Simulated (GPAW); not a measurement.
# A GW chain in GPAW: GaS (GaSe-type monolayer), part 2 of 2

Wanted: ground state, empty states, screening and self-energy for GaS (GaSe-type monolayer).

GPAW 26.7.0; LDA and many-body steps on it, plane waves. Known limits of the many-body steps: not at the basis limit; no spin-orbit coupling.

So far. Step 4 (Bands along the symmetry lines): The gap is 2.486 eV, +0.001 eV from the run before at this level. Step 5 (Empty states on the mesh, 9×9×1 mesh, 281 bands): On this mesh the gap is 2.494 eV.

### 6. Screening and self-energy, 9×9×1 mesh, 126 bands, screening to 48 eV

G0W0 replaces the xc potential by the self-energy, built once from these orbitals. Only a window of levels is corrected, while the sums run over the empty bands that the input names.

This step: G0W0 on LDA, plane waves, PAW.

Contents of run.py:

```python
import json
import numpy as np
from gpaw.mpi import world
from gpaw.response.g0w0 import G0W0

gw = G0W0('full.gpw',
    filename='gw',
    kpts=[0, 2, 9],
    bands=(7, 11),
    ecut=48,
    nbands=126,
    truncation='2D',
    integrate_gamma='sphere',
    q0_correction=True,
    frequencies={'type': 'nonlinear', 'domega0': 0.15, 'omega2': 15.0},
    eta=0.1,
    nblocksmax=True)
gw.calculate()
res = {mode: {k: v for k, v in r.items() if k != 'sigma_eskwn'}
       for mode, r in gw.all_results.items()}

if world.rank == 0:
    with open('result.json', 'w') as f:
        json.dump(res, f, default=lambda x: x.tolist())
```

The run is started by

```bash
$ mpirun -n 8 gpaw python run.py
```

Numbers of over 12 decimals in the logs are rounded to 6 here.

What it wrote:

```text
Using integrator: PointIntegrator
NonLinearFrequencyDescriptor(from 0.000 to 60.475 eV, 152 points)
Nonperiodic BCs:  [False False  True]
Using integrator: PointIntegrator
NonLinearFrequencyDescriptor(from 0.000 to 60.475 eV, 152 points)
Nonperiodic BCs:  [False False  True]
Applying analytical 2D correction to W:
    Evaluating Gamma point contribution to W on a 19x19x1 grid
  ___  _ _ _
 |   || | | |
 | | || | | |
 |__ ||_____|
 |___|

BZ k-points: Symmetries present (total): 12

  [... matrices ...]
81 k-points: 9 x 9 x 1 Monkhorst-Pack grid
12 k-points in the irreducible part of the Brillouin zone
       k-points in crystal coordinates                weights
   0:     0.00000000    0.00000000    0.00000000          1/81
   1:     0.11111111    0.00000000    0.00000000          6/81
   2:     0.22222222   -0.11111111    0.00000000          6/81
   3:     0.22222222    0.00000000    0.00000000          6/81
   4:     0.33333333   -0.11111111    0.00000000         12/81
   5:     0.33333333    0.00000000    0.00000000          6/81
   6:     0.33333333    0.33333333    0.00000000          2/81
   7:     0.44444444   -0.22222222    0.00000000          6/81
   8:     0.44444444   -0.11111111    0.00000000         12/81
   9:     0.44444444    0.00000000    0.00000000          6/81
          ...
  11:     0.44444444    0.44444444    0.00000000          6/81

Distributing spins, k-points and bands (1 x 3 x 4) over 1 process
Number of blocks: 8

Quasi particle states:
k-points (IBZ indices): [0, 2, 9]
Band range: (7, 11)
  [... matrices ...]
Computational parameters:
Plane wave cut-off: 48 eV
Number of bands: 126
Coulomb cutoff: 2D
Broadening: 0.1 eV

fxc modes: GW
Kernel: RPA
Using full-frequency real axis integration
Summing all q:

Calculating screened Coulomb potential
2D Coulomb truncation
NonLinearFrequencyDescriptor(from 0.000 to 60.475 eV, 152 points)
Removing empty qpoint cache files...

Calculating chi0 body with:
    Ground state adapter containing:
    Number of spins: 1
    Number of kpoints: 81
    Number of irreducible kpoints: 12
    Number of completely occupied states: 9
    Number of partially occupied states: 9
    Occupied states memory: 3.337097 M / cpu

    Linear response parametrization:
    q_c: [0.0, 0.0, 0.0]
    Number of frequency points: 152
    Planewave cutoff: 48.0
    Number of bands: 126
    Number of planewaves: 113
    Broadening (eta): 0.1
    comm.size: 8
    kncomm.size: 1
    blockcomm.size: 8

    Memory estimate of potentially large arrays:
        chi0_wGG: 3.701950 M / cpu
Integrating chi0 body.

Symmetries of q_c:
    Direct symmetries (Uq -> q): 12
    Indirect symmetries (TUq -> q): 12
In total 24 allowed symmetries.

  [... matrices ...]
12 groups of equivalent kpoints. 85.185185% reduction.

Integral kind: spectral function
Integrating chi0 head and wings.

Symmetries of q_c:
    Direct symmetries (Uq -> q): 12
    Indirect symmetries (TUq -> q): 12
In total 24 allowed symmetries.

  [... matrices ...]
12 groups of equivalent kpoints. 85.185185% reduction.

Integral kind: spectral function wings

Calculating chi0 body with:
    Ground state adapter containing:
    Number of spins: 1
    Number of kpoints: 81
    Number of irreducible kpoints: 12
    Number of completely occupied states: 9
    Number of partially occupied states: 9
[... the further q-points ...]

Results:
f:      Occupation numbers
eps:     KS-eigenvalues [eV]
vxc:     KS vxc [eV]
exx:     Exact exchange [eV]
sigma:   Self-energies [eV]
dsigma:  Self-energy derivatives
Z:       Renormalization factors
qp:      QP-energies [eV]

k-point 0 (0): (0.000, 0.000, 0.000)                GW
band       f     eps     vxc     exx   sigma  dsigma       Z      qp
                                                                   GW
   7   1.000  -1.994 -16.375 -18.674   1.922  -0.311   0.763  -2.281
   8   1.000  -1.482 -13.927 -16.030   1.527  -0.311   0.763  -1.922
   9   0.000   1.358 -14.815 -10.133  -2.715  -0.262   0.792   2.917
  10   0.000   2.369 -13.956  -8.952  -3.051  -0.261   0.793   3.917

k-point 1 (2): (0.222, -0.111, 0.000)                GW
band       f     eps     vxc     exx   sigma  dsigma       Z      qp
                                                                   GW
   7   1.000  -2.610 -15.753 -18.247   2.043  -0.322   0.757  -2.951
   8   1.000  -1.348 -14.389 -16.448   1.547  -0.299   0.770  -1.743
   9   0.000   2.598 -15.949 -10.820  -2.910  -0.293   0.773   4.314
  10   0.000   2.806 -12.877  -8.043  -3.097  -0.281   0.781   4.163

k-point 2 (9): (0.444, 0.000, 0.000)                GW
band       f     eps     vxc     exx   sigma  dsigma       Z      qp
                                                                   GW
   7   1.000  -3.212 -15.441 -18.196   2.242  -0.333   0.750  -3.597
   8   1.000  -2.452 -13.722 -15.892   1.656  -0.312   0.762  -2.843
   9   0.000   1.146 -12.270  -8.146  -2.766  -0.263   0.792   2.221
  10   0.000   1.507 -14.226  -9.497  -2.717  -0.270   0.788   3.092
```

Run time: 90 s. Hardware: 8 MPI ranks of Arm Neoverse V1, shared host; peak memory 2.8 GiB.

This step gave:

```
G0W0 gap on the points computed              : 3.964 eV
least direct G0W0 gap on the computed points : 4.839 eV
Z at the valence top                         : 0.7700
Z at the conduction bottom                   : 0.7915
starting gap on the mesh                     : 2.494 eV
k of the valence top                         : 0.2222, -0.1111, 0
k of the conduction bottom                   : 0.4444, 0, 0
```

The gap on the mesh goes from 2.49 eV to 3.96 eV, a correction of +1.47 eV.

Limits: finite bands, cutoff and mesh; no spin-orbit coupling. v1 is the top filled band, c1 the lowest empty one. The levels before and after the correction (eV, zero at the valence-band top of each column):

```
           conduction bottom  valence top
Kohn-Sham               2.49         0.00
     G0W0               3.96         0.00
```

```
                         level  energy (eV)
Kohn-Sham  (0.222 -0.111 0) v2       -1.262
Kohn-Sham  (0.222 -0.111 0) v1        0.000
Kohn-Sham  (0.222 -0.111 0) c1        3.946
Kohn-Sham  (0.222 -0.111 0) c2        4.154
Kohn-Sham       (0.444 0 0) v2       -1.864
Kohn-Sham       (0.444 0 0) v1       -1.104
Kohn-Sham       (0.444 0 0) c1        2.494
Kohn-Sham       (0.444 0 0) c2        2.855
     G0W0  (0.222 -0.111 0) v2       -1.209
     G0W0  (0.222 -0.111 0) v1        0.000
     G0W0  (0.222 -0.111 0) c1        6.057
     G0W0  (0.222 -0.111 0) c2        5.905
     G0W0       (0.444 0 0) v2       -1.854
     G0W0       (0.444 0 0) v1       -1.101
     G0W0       (0.444 0 0) c1        3.964
     G0W0       (0.444 0 0) c2        4.834
```

### 7. Where the time went

Times are wall times on 8 MPI ranks of Arm Neoverse V1, shared host, good to a factor of about two.

```
                          step   time  share  memory (GiB)
                    relaxation   31 s   14 %           1.7
                  ground state  6.5 s    3 %           1.2
bands along the symmetry lines  7.4 s    3 %           1.3
      empty states on the mesh   92 s   40 %           8.0
     screening and self-energy   90 s   40 %           2.8
```

### 8. What came out

```json
{
 "LDA gap": "2.48 eV, indirect",
 "G0W0 gap on the mesh": "3.96 eV",
 "GW settings": "9×9×1 mesh, 126 bands, screening to 48 eV, full frequency, Hilbert transform",
 "known limits": "not at the basis limit; no spin-orbit coupling"
}
```

In words: G0W0 moves the gap on the mesh from 2.49 eV to 3.96 eV (+1.47 eV), with Z of 0.77 and 0.79 at the edges. Only 3 of the mesh's irreducible points were corrected, so a valley elsewhere could overtake. Bands and cutoff are finite, so the gap is not at the basis limit. The miss can reach some tenths of an eV and take either sign; the mesh is an error of its own. These stock PAW sets were not made for GW; the filled d or f shell of Ga lies in the frozen core, which bears on start and correction. In the G0W0 run levels were corrected at 3 k points alone, so a gap called «on the mesh» is the least over those, and an edge elsewhere would be missed. The many-body steps are scalar-relativistic: spin-orbit coupling is not in them.

[Paths, hosts, dates, memory and timing lines, banners, echoed tables and standing remarks are left out of the program output.]

[Logs are printed without paths, hosts, clocks, repeated set-up lines and the standing remarks that a program may print on its own settings, such as how far it seeks lower states.]

[Runs of the session that timed out or met a known fault of the program may be left out.]

[Hosts, paths, dates, database ids (printed as entryN), source tags and the programs' standing remarks are cut or masked in the printed files.]
